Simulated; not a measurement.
## Relaxing random alloy of the tetragonal HfO2-TiO2 line, x = 0.5 (96 atoms)

How does random alloy of the tetragonal HfO2-TiO2 line, x = 0.5 (96 atoms) relax, and what do bonds, charges and levels look like afterwards?

Method: Kohn-Sham DFT, PBE, PAW (set soft_2), plane waves.

## (1) Starting point

The cell holds 96 atoms: 16 Ti, 16 Hf and 64 O. Cell: a = 9.900 Å, b = 9.900 Å, c = 10.198 Å, α = 90.0°, β = 90.0°, γ = 90.0°. It derives from HfO2 (tetragonal HfO2-TiO2) and TiO2, repeated 2×2×2. Tetragonal HfO2-TiO2: 96 atoms, 16 of 32 Hf sites given to Ti at random, cell and internal coordinates interpolated linearly between the end members (Vegard's rule); not relaxed, displaced by a Gaussian of 0.02 Å. Lattice constants are starting values near those of PBE.

Before any run, some limits are plain. The host structure and its lattice constant were typed by rule, without a check against the phase diagram. Spin–orbit coupling is left out, which matters for the levels of the heavy elements.

## (2) Single point at the start

The forces at the start show how far the geometry lies from a minimum of this functional.

input.yaml

```yaml
crystal:
  lattice:
    - [9.9002, 0.0, 0.0]
    - [0.0, 9.9002, 0.0]
    - [0.0, 0.0, 10.1985]
  atoms:
    - { symbol: Ti, position: [0.25328, 0.37376, 0.12396] }
    - { symbol: Hf, position: [0.24783, 0.12675, 0.37049] }
    - { symbol: O, position: [0.12852, 0.99846, 0.02563] }
    - { symbol: O, position: [0.1245, 0.00295, 0.27096] }
    - { symbol: O, position: [0.37435, 0.99922, 0.47722] }
    - { symbol: O, position: [0.37278, 0.99965, 0.22328] }
    - { symbol: Hf, position: [9.0e-05, 0.12618, 0.12284] }
    - { symbol: Hf, position: [0.00231, 0.37682, 0.37599] }
    - { symbol: O, position: [0.37682, 0.24862, 0.02476] }
    - { symbol: O, position: [0.37311, 0.24946, 0.27604] }
    - { symbol: O, position: [0.1236, 0.2492, 0.47365] }
    - { symbol: O, position: [0.12329, 0.24864, 0.22498] }
    - { symbol: Ti, position: [0.24774, 0.37547, 0.62825] }
    - { symbol: Hf, position: [0.2515, 0.12461, 0.87326] }
    - { symbol: O, position: [0.12349, 0.00342, 0.5251] }
    - { symbol: O, position: [0.12371, 0.00039, 0.77912] }
    - { symbol: O, position: [0.37524, 0.00125, 0.97559] }
    - { symbol: O, position: [0.37429, 0.99769, 0.72431] }
    - { symbol: Hf, position: [0.99958, 0.12619, 0.62665] }
    - { symbol: Hf, position: [0.00188, 0.37558, 0.87674] }
    - { symbol: O, position: [0.37348, 0.25253, 0.52601] }
    - { symbol: O, position: [0.3744, 0.25099, 0.77485] }
    - { symbol: O, position: [0.12729, 0.25307, 0.97929] }
    - { symbol: O, position: [0.12218, 0.24708, 0.72401] }
    - { symbol: Hf, position: [0.25032, 0.87677, 0.12562] }
    - { symbol: Hf, position: [0.24591, 0.62438, 0.37662] }
    - { symbol: O, position: [0.12546, 0.50154, 0.02456] }
    - { symbol: O, position: [0.12459, 0.50038, 0.2758] }
    - { symbol: O, position: [0.3754, 0.50024, 0.47368] }
    - { symbol: O, position: [0.37576, 0.50025, 0.22722] }
    - { symbol: Ti, position: [0.00242, 0.62537, 0.12426] }
    - { symbol: Ti, position: [0.99871, 0.87586, 0.37515] }
    - { symbol: O, position: [0.37431, 0.75009, 0.02378] }
    - { symbol: O, position: [0.37641, 0.7491, 0.2774] }
    - { symbol: O, position: [0.12582, 0.7512, 0.47285] }
    - { symbol: O, position: [0.12534, 0.7515, 0.22313] }
    - { symbol: Hf, position: [0.24946, 0.87507, 0.62231] }
    - { symbol: Ti, position: [0.25064, 0.62671, 0.87331] }
    - { symbol: O, position: [0.12571, 0.49735, 0.52492] }
    - { symbol: O, position: [0.12174, 0.50227, 0.7758] }
    - { symbol: O, position: [0.37495, 0.49843, 0.9775] }
    - { symbol: O, position: [0.37897, 0.49625, 0.72742] }
    - { symbol: Hf, position: [0.00329, 0.62568, 0.62265] }
    - { symbol: Hf, position: [0.00174, 0.87463, 0.87382] }
    - { symbol: O, position: [0.37252, 0.75111, 0.52655] }
    - { symbol: O, position: [0.37374, 0.75105, 0.77276] }
    - { symbol: O, position: [0.12662, 0.75009, 0.97463] }
    - { symbol: O, position: [0.12479, 0.75176, 0.72647] }
    - { symbol: Hf, position: [0.75107, 0.37528, 0.12515] }
    - { symbol: Ti, position: [0.75125, 0.12547, 0.37634] }
    - { symbol: O, position: [0.62437, 0.99508, 0.02704] }
    - { symbol: O, position: [0.62942, 0.00089, 0.2748] }
    - { symbol: O, position: [0.87472, 0.99976, 0.47503] }
    - { symbol: O, position: [0.87273, 0.99896, 0.22304] }
    - { symbol: Ti, position: [0.5005, 0.1244, 0.12597] }
    - { symbol: Ti, position: [0.49965, 0.37699, 0.37542] }
    - { symbol: O, position: [0.87943, 0.24617, 0.02373] }
    - { symbol: O, position: [0.87682, 0.25511, 0.27451] }
    - { symbol: O, position: [0.62509, 0.24954, 0.47761] }
    - { symbol: O, position: [0.62442, 0.25137, 0.22437] }
    - { symbol: Hf, position: [0.74743, 0.37563, 0.62599] }
    - { symbol: Ti, position: [0.75261, 0.12478, 0.87379] }
    - { symbol: O, position: [0.62614, 0.00049, 0.52555] }
    - { symbol: O, position: [0.62485, 0.00234, 0.77572] }
    - { symbol: O, position: [0.87885, 0.00224, 0.97629] }
    - { symbol: O, position: [0.87171, 0.00122, 0.72582] }
    - { symbol: Ti, position: [0.50164, 0.12711, 0.62421] }
    - { symbol: Hf, position: [0.50166, 0.37386, 0.87883] }
    - { symbol: O, position: [0.87231, 0.24644, 0.52176] }
    - { symbol: O, position: [0.8732, 0.24774, 0.77884] }
    - { symbol: O, position: [0.62434, 0.24729, 0.97719] }
    - { symbol: O, position: [0.62382, 0.2475, 0.72672] }
    - { symbol: Ti, position: [0.75126, 0.87412, 0.12776] }
    - { symbol: Ti, position: [0.75026, 0.62827, 0.37599] }
    - { symbol: O, position: [0.62815, 0.50022, 0.02261] }
    - { symbol: O, position: [0.62995, 0.4989, 0.27461] }
    - { symbol: O, position: [0.87359, 0.49959, 0.47548] }
    - { symbol: O, position: [0.87541, 0.50134, 0.22851] }
    [... 12 atom lines left out ...]
    - { symbol: Hf, position: [0.50169, 0.62812, 0.62649] }
    - { symbol: Ti, position: [0.50179, 0.87323, 0.8733] }
    - { symbol: O, position: [0.87209, 0.75249, 0.5245] }
    - { symbol: O, position: [0.87783, 0.74842, 0.77414] }
    - { symbol: O, position: [0.62519, 0.75186, 0.97512] }
    - { symbol: O, position: [0.62543, 0.75003, 0.72535] }
kpoints:
  mp_grid: { grid: [2, 2, 2] }
hamiltonian:
  xc: pbe
scf:
  occupations: { method: fermi_dirac, width: 0.025 }
output:
  forces: true
```

Run with:

```bash
> dft run input.yaml --threads 5 --pin off --max-ram 76800MiB --backend cuda --events-out ev --progress --plain --runs-dir out
```

Numbers of over 12 decimals in the logs are rounded to 6 here.

The program printed:

```text
Engine: dft, x86_64-unknown-linux-gnu
Pseudopotentials: kind: paw
Pseudopotential: Ti, paw, valence charge 12, recommended cutoff 420 eV (normal), Ti.paw
Pseudopotential: Hf, paw, valence charge 26, recommended cutoff 420 eV (normal), Hf.paw
Pseudopotential: O, paw, valence charge 6, recommended cutoff 420 eV (normal), O.paw
Functional definition: PBE
  parameter kappa = 0.804
  parameter beta = 0.066725
  exchange = pbe_x(kappa = kappa, mu = beta*pi^2/3)
  correlation = pbe_c(beta = beta)
concurrent solve slots: 4 of 5 are kept, ahead of what memory takes: no pass of the eigensolver takes more rounds on 4
device memory: the entry about to start is reckoned to put 16.3 GiB on a device that reports 78.0 GiB free
GPU FFT provider: cuFFT
GPU libraries: cuBLAS 13.8.2, cuFFT 12.4.0, cuSOLVER 12.3.4
Crystal: 96 atoms, lattice volume = 999.595 Å³
Basis set: ecut = 420 eV, 19551 PW (Γ), exchange–correlation on 144×144×144 points (8 copies of the dense FFT grid, shifted against one another)
Bands: 592, of which v1, the nominal top of the filled ones, is band 496 counted from 1 (495 counted from 0)
Symmetry: 1 space group operations
Space group: P1 (ITA 1), of the structure as read, at distance tolerance 1.0e-4 Å
k-points: 8
Non-local potential: Ti, projectors of the file, l = 0: 3, l = 1: 2, l = 2: 3, l = 3: 1
Non-local potential: Hf, projectors of the file, l = 0: 3, l = 1: 2, l = 2: 2, l = 3: 3
Non-local potential: O, projectors of the file, l = 0: 2, l = 1: 2, l = 2: 1
PAW form: soft (Blöchl's): semilocal exchange-correlation on the pseudo side does not see the compensation charge
PAW one-centre angular grid: Ti, 590 points (default); XC on 64 Gauss nodes
PAW one-centre angular grid: Hf, 590 points (default); XC on 64 Gauss nodes
PAW one-centre angular grid: O, 110 points (default); XC on 64 Gauss nodes
Initial density: superposition of atomic densities (neutral atoms: chi_scale 0, normalization atom), corrected by the library's trained network
Initial wavefunctions: pseudopotential atomic-orbital guess
GPU buffer pool allocated for 373248 grid points (all kernels)
GPU transforms: local potential and band sums: pruned to the plane-wave sphere, on 72×72×72
Functional: x = pbe(κ = 0.804, μ = 0.219515), c = pbe(β = 0.066725)
SCF iter   1: F=—  HF=-327988.206469 eV  |F-HF|=—  |Δ(HF+E_count)|=         —  Δρ=5.10e-3  dr2=2.08e-1  ethr=1.77e-3  ⟨swp⟩=5.0  Hψ=14548  notcnv=0  defer=264
preconditioner: auto → Resta (q_TF=auto, 2.725 Å⁻¹)  ε∞=6.0  [insulator: Δε(μ)=2.098 eV  Ē_g=16.045 eV  σ=0.025 eV  W_gap=1.00  n_scr=340 (ndim 8)  ℏωp=35.8 eV  f_vac=0.040  D(μ)=0.00/eV (n_scr^D=0)  ε∞_Penn≈6.0]
SCF iter   2: F=—  HF=-327988.206217 eV  |F-HF|=—  |Δ(HF+E_count)|=   2.52e-4  Δρ=3.21e-3  dr2=7.18e-2  ethr=2.10e-5  ⟨swp⟩=2.0  Hψ=8826  notcnv=0  defer=602
SCF iter   3: F=—  HF=-327988.208545 eV  |F-HF|=—  |Δ(HF+E_count)|=   2.33e-3  Δρ=1.60e-3  dr2=1.34e-2  ethr=7.24e-6  ⟨swp⟩=3.1  Hψ=5892  notcnv=0  defer=466
automatic band count: iteration 3 solves 575 bands in place of 592: the levels show a gap, and the empty bands left out lie too high to hold charge; the band table lists the bands solved (type scf.n_extra_bands for more)
SCF iter   4: F=—  HF=-327988.211193 eV  |F-HF|=—  |Δ(HF+E_count)|=   2.65e-3  Δρ=6.18e-4  dr2=3.61e-3  ethr=1.35e-6  ⟨swp⟩=2.8  Hψ=6520  notcnv=0  defer=466
SCF iter   5: F=—  HF=-327988.207062 eV  |F-HF|=—  |Δ(HF+E_count)|=   4.13e-3  Δρ=1.74e-4  dr2=3.83e-4  ethr=3.64e-7  ⟨swp⟩=2.0  Hψ=6236  notcnv=0  defer=466
SCF iter   6: F=—  HF=-327988.207073 eV  |F-HF|=—  |Δ(HF+E_count)|=   1.13e-5  Δρ=1.08e-4  dr2=1.40e-4  ethr=3.86e-8  ⟨swp⟩=2.0  Hψ=7510  notcnv=0  defer=466
SCF iter   7: F=—  HF=-327988.214676 eV  |F-HF|=—  |Δ(HF+E_count)|=   7.60e-3  Δρ=4.15e-5  dr2=2.22e-5  ethr=1.41e-8  ⟨swp⟩=2.0  Hψ=8312  notcnv=0  defer=466
SCF iter   8: F=—  HF=-327988.212597 eV  |F-HF|=—  |Δ(HF+E_count)|=   2.08e-3  Δρ=2.51e-5  dr2=6.60e-6  ethr=2.24e-9  ⟨swp⟩=2.0  Hψ=7078  notcnv=0  defer=466
SCF iter   9: F=—  HF=-327988.212600 eV  |F-HF|=—  |Δ(HF+E_count)|=   2.07e-6  Δρ=1.18e-5  dr2=1.53e-6  ethr=6.65e-10  ⟨swp⟩=2.0  Hψ=7718  notcnv=0  defer=466
SCF iter  10: F=—  HF=-327988.212600 eV  |F-HF|=—  |Δ(HF+E_count)|=   4.26e-7  Δρ=5.78e-6  dr2=3.73e-7  ethr=1.54e-10  ⟨swp⟩=2.0  Hψ=7942  notcnv=0  defer=466
SCF iter  11: F=-327988.212600 eV  HF=-327988.212600 eV  |F-HF|=2.64e-8  |Δ(HF+E_count)|=   6.47e-8  Δρ=2.10e-6  dr2=3.55e-8  ethr=1.01e-11  ⟨swp⟩=4.0  Hψ=14765  notcnv=0
SCF 1 converged in 11 iterations: F = -327988.212600 eV  dr2 = 3.55e-8
  greatest PAW one-centre occupation: 0.999 electrons in one spin orbital (limit 2), on the Ti atom at site 73 (counted from 0), in its partial waves of l = 0
SCF converged after 11 iterations
Free energy (F): -327988.212600 eV
Harris-Foulkes:  -327988.212600 eV  (|F-HF|=2.64e-8)
Internal energy: -327988.212600 eV  (E = F + TS)
E sigma→0 (E₀):  -327988.212600 eV
Fermi energy:    13.944676 eV
--- Per-component energies (eV) ---
  E_band       = -2319.793216
  E_kinetic    = 22335.174714
  E_local      = -127111.103803  (includes V_loc(G=0)·N_el)
  E_nonlocal   = -16757.510518
  E_hartree    = 56830.964767
  E_xc         = -11115.871702
  E_vxc        = -12282.227795  (∫ρ·V_xc dr)
  E_paw        = -137675.589476  (= ΣΔE_a)
  E_vpaw       = 17833.778641  (= ΣTr[D̂ρ^β])
  E_aug_tail   = 0.160383  (compensation charges beyond the density's cutoff)
  E_ewald      = -114494.436965
  E_smearing   = -0.000000  (= −TS)
  E_closure    = -0.000000  (closes the sum)
  Σ components = -327988.212600   (vs F -327988.212600, Δ=0.00e0)
--- Forces (eV/Å), atoms counted from 1 ---
  atom   1  Ti    -0.14868902    -0.02036970     0.26997544
  atom   2  Hf     0.33762562    -0.34914895     1.03435099
  atom   3  O     -0.54503772     0.53391227    -0.56573106
  atom   4  O     -1.41015929    -1.66439865     1.04673640
  atom   5  O      1.30108287    -0.65351992    -1.00006491
  atom   6  O      1.94368352     1.36808771     0.19078503
  atom   7  Hf     0.05991100    -0.90765740     0.22521412
  atom   8  Hf    -0.65234043    -0.11468160    -0.22544441
  atom   9  O     -0.13369137     0.23937797     1.69028729
  atom  10  O      1.51881130     1.62753510    -0.33140329
  atom  11  O      0.32447491     0.22920866     0.88422664
  atom  12  O      1.66854241     1.59328638    -0.43983592
  atom  13  Ti     1.01056895    -0.35091804    -0.06001882
  atom  14  Hf     0.28867907     0.06930701     0.43073817
[...]
atom  95  O      0.22337100    -0.16278532    -1.48507935
  atom  96  O      1.18657552     1.61061369     0.38038589
  max |Σ_I F_I| component: 1.31e-4 eV/Å
```

The job ended after 6.3 s (1 × NVIDIA H100 80GB HBM3 with 5 threads of AMD EPYC 7R13 (Zen 3), shared host; peak memory 1.4 GiB).

That memory is the host's; the program planned up to 16.3 GiB on the GPU.

Read from the output:

```yaml
free_energy: -327988.2126 eV
free_energy_per_atom: -3416.5439 eV/atom
scf_cycles: 11
r_m_s_force_component: 0.7974 eV/Å
longest_force: 2.612 eV/Å
fermi_energy: 13.94 eV
```

The r.m.s. force component of 0.80 eV/Å sets the starting point.

Length of the force by element:

```csv
element,coordination,atoms,mean length of the force (eV/Å),spread,least,most
Hf,all,16,0.914,0.335,0.434,1.65
O,all,64,1.51,0.517,0.348,2.61
Ti,all,16,0.528,0.230,0.117,1.07
```

[end of part 1 of 4]

[Logs are printed without paths, hosts, clocks, repeated set-up lines and the standing remarks that a program may print on its own settings, such as how far it seeks lower states.]

[Hosts, paths, dates, database ids (printed as entryN), source tags and the programs' standing remarks are cut or masked in the printed files.]
